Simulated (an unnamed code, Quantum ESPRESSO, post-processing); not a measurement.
# Work function of Mo(100), 5 layers, one monolayer of Ga on top sites, part 5 of 6

How much energy does it take to lift an electron out of Mo(100), 5 layers, one monolayer of Ga on top sites, and how far do the settings matter?

Quantum ESPRESSO 7.5; plane-wave DFT, PBE, GBRV ultrasoft pseudopotentials; geometry and cross-check by the unnamed code with PAW datasets.

So far. Step 9 (Self-consistent run: RPBE, GBRV ultrasoft): More iterations help only where the error still falls; otherwise the mixing, the start or the set-up has to change. Step 10 (Self-consistent run: PBEsol, GBRV ultrasoft): More iterations help only where the error still falls; otherwise the mixing, the start or the set-up has to change.

### Step 11. SCF with pw.x: revPBE, GBRV ultrasoft

Level of this step: plane-wave DFT, revPBE, GBRV ultrasoft pseudopotentials made under PBE (Quantum ESPRESSO 7.5). input_dft overrides the functional of the files.

gbrv-revpbe.in

```
&control
  prefix = 'gbrv-revpbe'
  outdir = './out'
  pseudo_dir = './pseudo'
  calculation = 'scf'
  tprnfor = .true.
/
&system
  ibrav = 0
  nat = 6
  ntyp = 2
  ecutwfc = 40
  ecutrho = 200
  input_dft = 'revpbe'
  occupations = 'smearing'
  smearing = 'mv'
  degauss = 0.02
  assume_isolated = 'esm'
  esm_bc = 'bc1'
/
&electrons
  conv_thr = 1e-07
  mixing_beta = 0.4
  electron_maxstep = 120
  mixing_mode = 'local-TF'
/
ATOMIC_SPECIES
  Mo  95.9500  mo_pbe_v1.uspp.F.UPF
  Ga  69.7230  ga_pbe_v1.4.uspp.F.UPF
CELL_PARAMETERS angstrom
  3.15000000000000 0.00000000000000 0.00000000000000
  0.00000000000000 3.15000000000000 0.00000000000000
  0.00000000000000 0.00000000000000 25.30000000000000
ATOMIC_POSITIONS crystal
  Mo  0.000000000000 0.000000000000 -0.174342322265
  Mo  0.500000000000 0.500000000000 -0.112089357865
  Mo  0.000000000000 0.000000000000 -0.049836393365
  Mo  0.500000000000 0.500000000000 0.013863642280
  Mo  -0.000000000000 0.000000000000 0.071079014521
  Ga  -0.000000000000 0.000000000000 0.174342322265
K_POINTS automatic
  8 8 1 0 0 0
```

On the command line:

```console
> OMP_NUM_THREADS=1 mpirun -n 4 pw.x -nk 4 -in gbrv-revpbe.in > gbrv-revpbe.out
```

Output:

```text
[banner, memory and clock lines left out]
Program PWSCF v.7.5 starts
[citation notice left out]

[...]
Message from routine setup:
[...]
bravais-lattice index     =            0
     lattice parameter (alat)  =       5.9526  a.u.
     unit-cell volume          =    1694.0968 (a.u.)^3
     number of atoms/cell      =            6
     number of atomic types    =            2
     number of electrons       =        89.00
     number of Kohn-Sham states=           54
     kinetic-energy cutoff     =      40.0000  Ry
     charge density cutoff     =     200.0000  Ry
     scf convergence threshold =      1.0E-07
     mixing beta               =       0.4000
     number of iterations used =            8  local-TF  mixing
     Exchange-correlation= REVPBE
                           (   1   4   4   4   0   0   0)

     Effective Screening Medium Method
     Boundary Conditions: Vacuum-Slab-Vacuum
     total charge in unit cell        =   0.0000
     grid points for fit at edges     =        4

[...]
PseudoPot. # 1 for Mo read from file:
     ./pseudo/mo_pbe_v1.uspp.F.UPF
     Pseudo is Ultrasoft + core correction, Zval = 14.0
     Generated by new atomic code, or converted to UPF format
     Using radial grid of  889 points,  6 beta functions with:
                l(1) =   0
                l(2) =   0
                l(3) =   1
                l(4) =   1
                l(5) =   2
                l(6) =   2
     Q(r) pseudized with  6 coefficients,  rinner =    1.000   1.000   1.000
                                                       1.000   1.000

     PseudoPot. # 2 for Ga read from file:
     ./pseudo/ga_pbe_v1.4.uspp.F.UPF
     Pseudo is Ultrasoft + core correction, Zval = 19.0
     Generated by new atomic code, or converted to UPF format
     Using radial grid of  871 points,  6 beta functions with:
                l(1) =   0
                l(2) =   0
                l(3) =   1
                l(4) =   1
                l(5) =   2
                l(6) =   2
     Q(r) pseudized with  8 coefficients,  rinner =    1.250   1.250   1.250
                                                       1.250   1.250

     atomic species   valence    mass     pseudopotential
     Mo               14.00    95.95000     Mo( 1.00)
     Ga               19.00    69.72300     Ga( 1.00)

      8 Sym. Ops. (no inversion) found

[...]
number of k points=    15  Marzari-Vanderbilt smearing, width (Ry)=  0.0200
[...]
Dense  grid:    80871 G-vectors     FFT dimensions: (  27,  27, 216)

     Smooth grid:    57637 G-vectors     FFT dimensions: (  24,  24, 200)

     Check: negative core charge=   -0.000001

     Initial potential from superposition of free atoms

     starting charge      87.9947, renormalised to      89.0000

     negative rho (up, down):  5.325E-03 0.000E+00
     Starting wfcs are   77 randomized atomic wfcs

     Self-consistent Calculation

     iteration #  1     ecut=    40.00 Ry     beta= 0.40
     Davidson diagonalization with overlap
     c_bands:  1 eigenvalues not converged
     c_bands:  3 eigenvalues not converged
     ethr =  1.00E-02,  avg # of iterations = 33.0

     negative rho (up, down):  1.496E+00 0.000E+00

     total energy              =    -474.08332602 Ry
     estimated scf accuracy    <    4846.21518901 Ry

     iteration #  2     ecut=    40.00 Ry     beta= 0.40
[...]
negative rho (up, down):  1.336E+00 0.000E+00

[...]
total energy              =    -615.96336086 Ry
     estimated scf accuracy    <   16568.04791166 Ry

     iteration #  3     ecut=    40.00 Ry     beta= 0.40
[...]
c_bands:  2 eigenvalues not converged
[...]
negative rho (up, down):  1.377E+00 0.000E+00

[...]
total energy              =   -1138.20123900 Ry
     estimated scf accuracy    <     478.29447651 Ry

     iteration #  4     ecut=    40.00 Ry     beta= 0.40
[...]
c_bands:  1 eigenvalues not converged
     c_bands:  1 eigenvalues not converged
     c_bands:  1 eigenvalues not converged
[...]
negative rho (up, down):  1.409E+00 0.000E+00

[...]
total energy              =   -1145.05208195 Ry
     estimated scf accuracy    <     886.40197701 Ry

     iteration #  5     ecut=    40.00 Ry     beta= 0.40
[...]
negative rho (up, down):  6.549E+00 0.000E+00

[...]
total energy              =   -1074.44473600 Ry
     estimated scf accuracy    <     876.49236239 Ry

     iteration #  6     ecut=    40.00 Ry     beta= 0.40
[...]
c_bands:  2 eigenvalues not converged
     c_bands:  2 eigenvalues not converged
     c_bands:  3 eigenvalues not converged
[...]
negative rho (up, down):  2.855E+00 0.000E+00

[...]
total energy              =   -1141.21526361 Ry
     estimated scf accuracy    <     266.79955116 Ry

[...]
iteration # 79     ecut=    40.00 Ry     beta= 0.40
[...]
c_bands:  1 eigenvalues not converged
[...]
negative rho (up, down):  4.092E-03 0.000E+00

[...]
total energy              =   -1111.93261309 Ry
     estimated scf accuracy    <       0.00000028 Ry

     iteration # 80     ecut=    40.00 Ry     beta= 0.40
[...]
negative rho (up, down):  4.093E-03 0.000E+00

[...]
total energy              =   -1111.93264865 Ry
     estimated scf accuracy    <       0.00000011 Ry

     iteration # 81     ecut=    40.00 Ry     beta= 0.40
[...]
negative rho (up, down):  4.094E-03 0.000E+00

[...]
total energy              =   -1111.93264985 Ry
     estimated scf accuracy    <       0.00000015 Ry

     iteration # 82     ecut=    40.00 Ry     beta= 0.40
[...]
negative rho (up, down):  4.100E-03 0.000E+00

[...]
End of self-consistent calculation

          k = 0.0000 0.0000 0.0000 (  7181 PWs)   bands (ev):

   -98.4678 -98.4618 -98.4618 -65.3053 -65.0605 -64.9391 -64.8296 -64.5993
   -39.5352 -39.4477 -39.4477 -39.3071 -39.1274 -39.1274 -39.1211 -38.9136
   -38.9136 -38.8007 -38.6063 -38.6063 -38.5439 -38.3843 -38.3843 -18.8620
   -18.8423 -18.7414 -18.7414 -18.7010 -11.5011 -10.4430  -9.0222  -8.8442
    -8.7960  -7.9560  -7.5585  -7.3630  -6.2788  -5.2728  -5.2728  -5.1660
    -5.0214  -4.8099  -4.8099  -4.2307  -4.1510  -4.0964  -4.0722  -4.0722
    -2.7988  -2.7639  -2.6485  -2.6485  -1.9628  -1.3712

          k = 0.0000 0.1250 0.0000 (  7196 PWs)   bands (ev):

   -98.4678 -98.4620 -98.4617 -65.2921 -65.0534 -64.9325 -64.8354 -64.6063
   -39.5736 -39.5376 -39.4169 -39.2799 -39.2121 -39.1053 -39.0413 -39.0100
   -38.9105 -38.7225 -38.6549 -38.6249 -38.5171 -38.4088 -38.4022 -18.8519
   -18.8318 -18.7500 -18.7407 -18.7074 -11.2779 -10.1474  -8.8097  -8.6821
    -8.5620  -7.8459  -7.4637  -7.2579  -6.2025  -5.6266  -5.5420  -5.4685
    -5.0701  -4.7350  -4.6791  -4.6031  -4.3102  -3.9317  -3.4541  -3.4212
    -3.3922  -3.0655  -2.5232  -2.1362  -1.8231  -1.6203

[...]
the Fermi energy is    -4.0169 ev

!    total energy              =   -1111.93260748 Ry
     estimated scf accuracy    <          5.6E-09 Ry
     smearing contrib. (-TS)   =      -0.00164193 Ry
     internal energy E=F+TS    =   -1111.93096555 Ry

     The total energy is F=E-TS. E is the sum of the following terms:
     one-electron contribution =   18269.87619139 Ry
     hartree contribution      =   -9158.67959103 Ry
     xc contribution           =    -145.11135757 Ry
     ewald contribution        =  -10078.01620834 Ry

     convergence has been achieved in  82 iterations

     negative rho (up, down):  4.100E-03 0.000E+00

     Forces acting on atoms (cartesian axes, Ry/au):

     atom    1 type  1   force =     0.00000000    0.00000000    0.04407725
     atom    2 type  1   force =     0.00000000    0.00000000   -0.04129574
     atom    3 type  1   force =     0.00000000    0.00000000   -0.00713933
     atom    4 type  1   force =     0.00000000    0.00000000   -0.00083413
     atom    5 type  1   force =     0.00000000    0.00000000    0.00183633
     atom    6 type  2   force =     0.00000000    0.00000000    0.00358478

     Total force =     0.060959     Total SCF correction =     0.000275

[...]
```

Read from the output:

```
free energy                                                    : -15128.6138 eV
Fermi energy                                                   : -4.017 eV
vacuum line at the lower end of the cell, over the Fermi level : 3.844 eV
vacuum line at the upper end of the cell, over the Fermi level : 4.190 eV
```

The potential energy, planar mean oscillates, so the rows of the table below give means over windows of 1.58 Å about each position, cut where the curve ends. Its maxima inside the range that stand out by 2 % of the span (Å: eV): -3.6: -7.99, -2.0: -8.71, -0.5: -7.84, 1.1: -10.7, 3.2: 2.08. Its minima: -4.5: -23.4, -2.8: -24.0, -1.3: -24.1, 0.3: -24.2, 1.8: -23.7, 4.5: -9.95.

Electrostatic potential energy of an electron; zero at the Fermi level. Potential energy, planar mean against z; means over each step:

```tsv
z (Å)	potential energy, planar mean (eV)
-11.86	3.84
-10.28	3.84
-8.70	3.83
-7.12	3.66
-5.54	-1.63
-3.96	-15.7
-2.38	-16.3
-0.80	-15.8
0.78	-17.6
2.36	-10.1
3.94	-4.49
5.52	0.379
7.10	4.08
8.68	4.19
10.26	4.19
11.84	4.19
```

The upper face goes from 4.281 eV (PBE, GBRV) to 4.190 eV, a change of -0.091 eV.

### Step 12. All levels side by side

All levels:

```tsv
level	upper face (eV)	lower face (eV)	dipole (e Å)	CPU time (s)
QE PBE GBRV, sawtooth	4.281	3.963	-0.01741	-
QE PBE GBRV, ESM bc1	4.281	3.964	-	-
QE revPBE GBRV ultrasoft, ESM bc1	4.19	3.844	-	-
unnamed-code PBE PAW, sawtooth (time of the whole relaxation)	4.293	3.954	-0.01856	94.23
```

The times are CPU seconds on a shared host.

### Step 13. Self-consistent run, with K_POINTS = [4, 4, 1] and conv_thr = 1e-05

How much does a setting matter? One run is repeated with a change.

Level of this step: plane-wave DFT, PBE, GBRV ultrasoft pseudopotentials (Quantum ESPRESSO 7.5).

esm.w0.in

```
&control
  prefix = 'esm.w0'
  outdir = './out'
  pseudo_dir = './pseudo'
  calculation = 'scf'
  tprnfor = .true.
/
&system
  ibrav = 0
  nat = 6
  ntyp = 2
  ecutwfc = 40
  ecutrho = 200
  occupations = 'smearing'
  smearing = 'mv'
  degauss = 0.02
  assume_isolated = 'esm'
  esm_bc = 'bc1'
/
&electrons
  conv_thr = 1e-05
  mixing_beta = 0.4
  electron_maxstep = 120
  mixing_mode = 'local-TF'
/
ATOMIC_SPECIES
  Mo  95.9500  mo_pbe_v1.uspp.F.UPF
  Ga  69.7230  ga_pbe_v1.4.uspp.F.UPF
CELL_PARAMETERS angstrom
  3.15000000000000 0.00000000000000 0.00000000000000
  0.00000000000000 3.15000000000000 0.00000000000000
  0.00000000000000 0.00000000000000 25.30000000000000
ATOMIC_POSITIONS crystal
  Mo  0.000000000000 0.000000000000 -0.174342322265
  Mo  0.500000000000 0.500000000000 -0.112089357865
  Mo  0.000000000000 0.000000000000 -0.049836393365
  Mo  0.500000000000 0.500000000000 0.013863642280
  Mo  -0.000000000000 0.000000000000 0.071079014521
  Ga  -0.000000000000 0.000000000000 0.174342322265
K_POINTS automatic
  4 4 1 0 0 0
```

On the command line:

```console
> OMP_NUM_THREADS=1 mpirun -n 4 pw.x -nk 1 -in esm.w0.in > esm.w0.out
```

Output:

```text
[banner, memory and clock lines left out]
Program PWSCF v.7.5 starts
[citation notice left out]

[...]
Message from routine setup:
[...]
bravais-lattice index     =            0
     lattice parameter (alat)  =       5.9526  a.u.
     unit-cell volume          =    1694.0968 (a.u.)^3
     number of atoms/cell      =            6
     number of atomic types    =            2
     number of electrons       =        89.00
     number of Kohn-Sham states=           54
     kinetic-energy cutoff     =      40.0000  Ry
     charge density cutoff     =     200.0000  Ry
     scf convergence threshold =      1.0E-05
     mixing beta               =       0.4000
     number of iterations used =            8  local-TF  mixing
     Exchange-correlation=  SLA  PW   PBX  PBC
                           (   1   4   3   4   0   0   0)

     Effective Screening Medium Method
     Boundary Conditions: Vacuum-Slab-Vacuum
     total charge in unit cell        =   0.0000
     grid points for fit at edges     =        4

[...]
PseudoPot. # 1 for Mo read from file:
     ./pseudo/mo_pbe_v1.uspp.F.UPF
     Pseudo is Ultrasoft + core correction, Zval = 14.0
     Generated by new atomic code, or converted to UPF format
     Using radial grid of  889 points,  6 beta functions with:
                l(1) =   0
                l(2) =   0
                l(3) =   1
                l(4) =   1
                l(5) =   2
                l(6) =   2
     Q(r) pseudized with  6 coefficients,  rinner =    1.000   1.000   1.000
                                                       1.000   1.000

     PseudoPot. # 2 for Ga read from file:
     ./pseudo/ga_pbe_v1.4.uspp.F.UPF
     Pseudo is Ultrasoft + core correction, Zval = 19.0
     Generated by new atomic code, or converted to UPF format
     Using radial grid of  871 points,  6 beta functions with:
                l(1) =   0
                l(2) =   0
                l(3) =   1
                l(4) =   1
                l(5) =   2
                l(6) =   2
     Q(r) pseudized with  8 coefficients,  rinner =    1.250   1.250   1.250
                                                       1.250   1.250

     atomic species   valence    mass     pseudopotential
     Mo               14.00    95.95000     Mo( 1.00)
     Ga               19.00    69.72300     Ga( 1.00)

      8 Sym. Ops. (no inversion) found

[...]
number of k points=     6  Marzari-Vanderbilt smearing, width (Ry)=  0.0200
[...]
Dense  grid:    80871 G-vectors     FFT dimensions: (  27,  27, 216)

     Smooth grid:    57637 G-vectors     FFT dimensions: (  24,  24, 200)

     Check: negative core charge=   -0.000001

     Initial potential from superposition of free atoms

     starting charge      87.9947, renormalised to      89.0000

     negative rho (up, down):  5.325E-03 0.000E+00
     Starting wfcs are   77 randomized atomic wfcs

     Self-consistent Calculation

     iteration #  1     ecut=    40.00 Ry     beta= 0.40
     Davidson diagonalization with overlap
     c_bands:  3 eigenvalues not converged
     c_bands:  2 eigenvalues not converged
     ethr =  1.00E-02,  avg # of iterations = 35.3

     negative rho (up, down):  1.488E+00 0.000E+00

     total energy              =    -471.47604132 Ry
     estimated scf accuracy    <    4911.19124914 Ry

     iteration #  2     ecut=    40.00 Ry     beta= 0.40
[...]
c_bands:  1 eigenvalues not converged
     c_bands:  2 eigenvalues not converged
[...]
negative rho (up, down):  1.370E+00 0.000E+00

[...]
total energy              =    -589.33276476 Ry
     estimated scf accuracy    <   16605.66657117 Ry

     iteration #  3     ecut=    40.00 Ry     beta= 0.40
[...]
negative rho (up, down):  1.453E+00 0.000E+00

[...]
total energy              =   -1141.06235604 Ry
     estimated scf accuracy    <     528.06811481 Ry

     iteration #  4     ecut=    40.00 Ry     beta= 0.40
[...]
c_bands:  2 eigenvalues not converged
     c_bands:  1 eigenvalues not converged
[...]
negative rho (up, down):  1.584E+00 0.000E+00

[...]
total energy              =   -1145.25585734 Ry
     estimated scf accuracy    <     900.56956653 Ry

     iteration #  5     ecut=    40.00 Ry     beta= 0.40
[...]
negative rho (up, down):  5.055E+00 0.000E+00

[...]
total energy              =   -1086.07216714 Ry
     estimated scf accuracy    <     834.23684423 Ry

     iteration #  6     ecut=    40.00 Ry     beta= 0.40
[...]
c_bands:  2 eigenvalues not converged
     c_bands:  5 eigenvalues not converged
     c_bands:  4 eigenvalues not converged
     c_bands:  1 eigenvalues not converged
     c_bands:  1 eigenvalues not converged
     c_bands:  2 eigenvalues not converged
[...]
negative rho (up, down):  2.475E+00 0.000E+00

[...]
total energy              =   -1144.64627119 Ry
     estimated scf accuracy    <     338.07537145 Ry

[...]
iteration #114     ecut=    40.00 Ry     beta= 0.40
[...]
negative rho (up, down):  4.427E-03 0.000E+00

[...]
total energy              =   -1111.75397423 Ry
     estimated scf accuracy    <       0.00012273 Ry

     iteration #115     ecut=    40.00 Ry     beta= 0.40
[...]
negative rho (up, down):  4.360E-03 0.000E+00

[...]
total energy              =   -1111.75391403 Ry
     estimated scf accuracy    <       0.00018604 Ry

     iteration #116     ecut=    40.00 Ry     beta= 0.40
[...]
negative rho (up, down):  4.172E-03 0.000E+00

[...]
total energy              =   -1111.75403153 Ry
     estimated scf accuracy    <       0.00001610 Ry

     iteration #117     ecut=    40.00 Ry     beta= 0.40
[...]
c_bands:  1 eigenvalues not converged
[...]
negative rho (up, down):  4.170E-03 0.000E+00

[...]
End of self-consistent calculation

          k = 0.0000 0.0000 0.0000 (  7181 PWs)   bands (ev):

   -98.5393 -98.5271 -98.5271 -65.3028 -65.0777 -64.9534 -64.7990 -64.5642
   -39.5555 -39.4522 -39.4522 -39.3331 -39.1400 -39.1400 -39.1342 -38.8919
   -38.8919 -38.8144 -38.5796 -38.5796 -38.5619 -38.3533 -38.3533 -18.9468
   -18.9340 -18.8307 -18.8307 -18.7848 -11.6001 -10.4815  -9.0496  -8.8813
    -8.8435  -7.9794  -7.5972  -7.3717  -6.2706  -5.3152  -5.3152  -5.2373
    -5.0531  -4.8518  -4.8518  -4.2415  -4.1776  -4.1677  -4.0904  -4.0904
    -2.8214  -2.7547  -2.6730  -2.6728  -2.0151  -1.2162

          k = 0.0000 0.2500 0.0000 (  7180 PWs)   bands (ev):

   -98.5394 -98.5277 -98.5269 -65.2509 -65.0602 -64.9409 -64.8128 -64.5838
   -39.7050 -39.6797 -39.3413 -39.3345 -39.3015 -39.0657 -39.0645 -38.9943
   -38.8961 -38.7399 -38.6416 -38.6293 -38.5113 -38.4360 -38.4044 -18.9339
   -18.8770 -18.8596 -18.8283 -18.8063 -10.7423  -9.4368  -8.6340  -8.4659
    -7.8641  -7.7183  -7.6431  -6.4848  -6.3229  -6.2218  -5.4077  -5.3182
    -5.2364  -5.0232  -4.9260  -4.8398  -4.0403  -3.5747  -3.4276  -3.2824
    -3.1908  -3.1293  -2.9440  -2.5085  -1.8992  -1.6108

[...]
the Fermi energy is    -4.0956 ev

!    total energy              =   -1111.75408958 Ry
     estimated scf accuracy    <       0.00000863 Ry
     smearing contrib. (-TS)   =      -0.00350936 Ry
     internal energy E=F+TS    =   -1111.75058022 Ry

     The total energy is F=E-TS. E is the sum of the following terms:
     one-electron contribution =   18270.10563491 Ry
     hartree contribution      =   -9158.98314447 Ry
     xc contribution           =    -144.85686232 Ry
     ewald contribution        =  -10078.01620834 Ry

     convergence has been achieved in 117 iterations

     negative rho (up, down):  4.170E-03 0.000E+00

     Forces acting on atoms (cartesian axes, Ry/au):

     atom    1 type  1   force =     0.00000000    0.00000000    0.05974187
     atom    2 type  1   force =     0.00000000    0.00000000   -0.05230936
     atom    3 type  1   force =     0.00000000    0.00000000   -0.01226387
     atom    4 type  1   force =     0.00000000    0.00000000    0.01097645
     atom    5 type  1   force =     0.00000000    0.00000000   -0.01311635
     atom    6 type  2   force =     0.00000000    0.00000000    0.00279382

     Total force =     0.082195     Total SCF correction =     0.026603
     SCF correction compared to forces is large: reduce conv_thr to get better values

[...]
```

The changed values were drawn from a wide range, not chosen for quality; the comparison shows what they did here together.

Beside the run it was changed from:

```tsv
quantity	this run	unchanged run	difference
vacuum line at the upper end of the cell, over the Fermi level (eV)	4.312	4.281	0.030
vacuum line at the lower end of the cell, over the Fermi level (eV)	3.879	3.964	-0.085
free energy (eV)	-15126.18	-15125.96	-0.23
SCF iterations	117	119
```

The free energy moves by -38 meV an atom.

Levels move by up to 85 meV, so the change matters at the level of the results.

[end of part 5 of 6]

[Logs are printed without paths, hosts, clocks, repeated set-up lines and the standing remarks that a program may print on its own settings, such as how far it seeks lower states.]

[Hosts, paths, dates, database ids (printed as entryN), source tags and the programs' standing remarks are cut or masked in the printed files.]

[Maps of the electrostatic potential energy from the unnamed code leave out the sawtooth potential of an applied field or a dipole correction, so their vacuum need not be flat; planar profiles and work functions include it.]
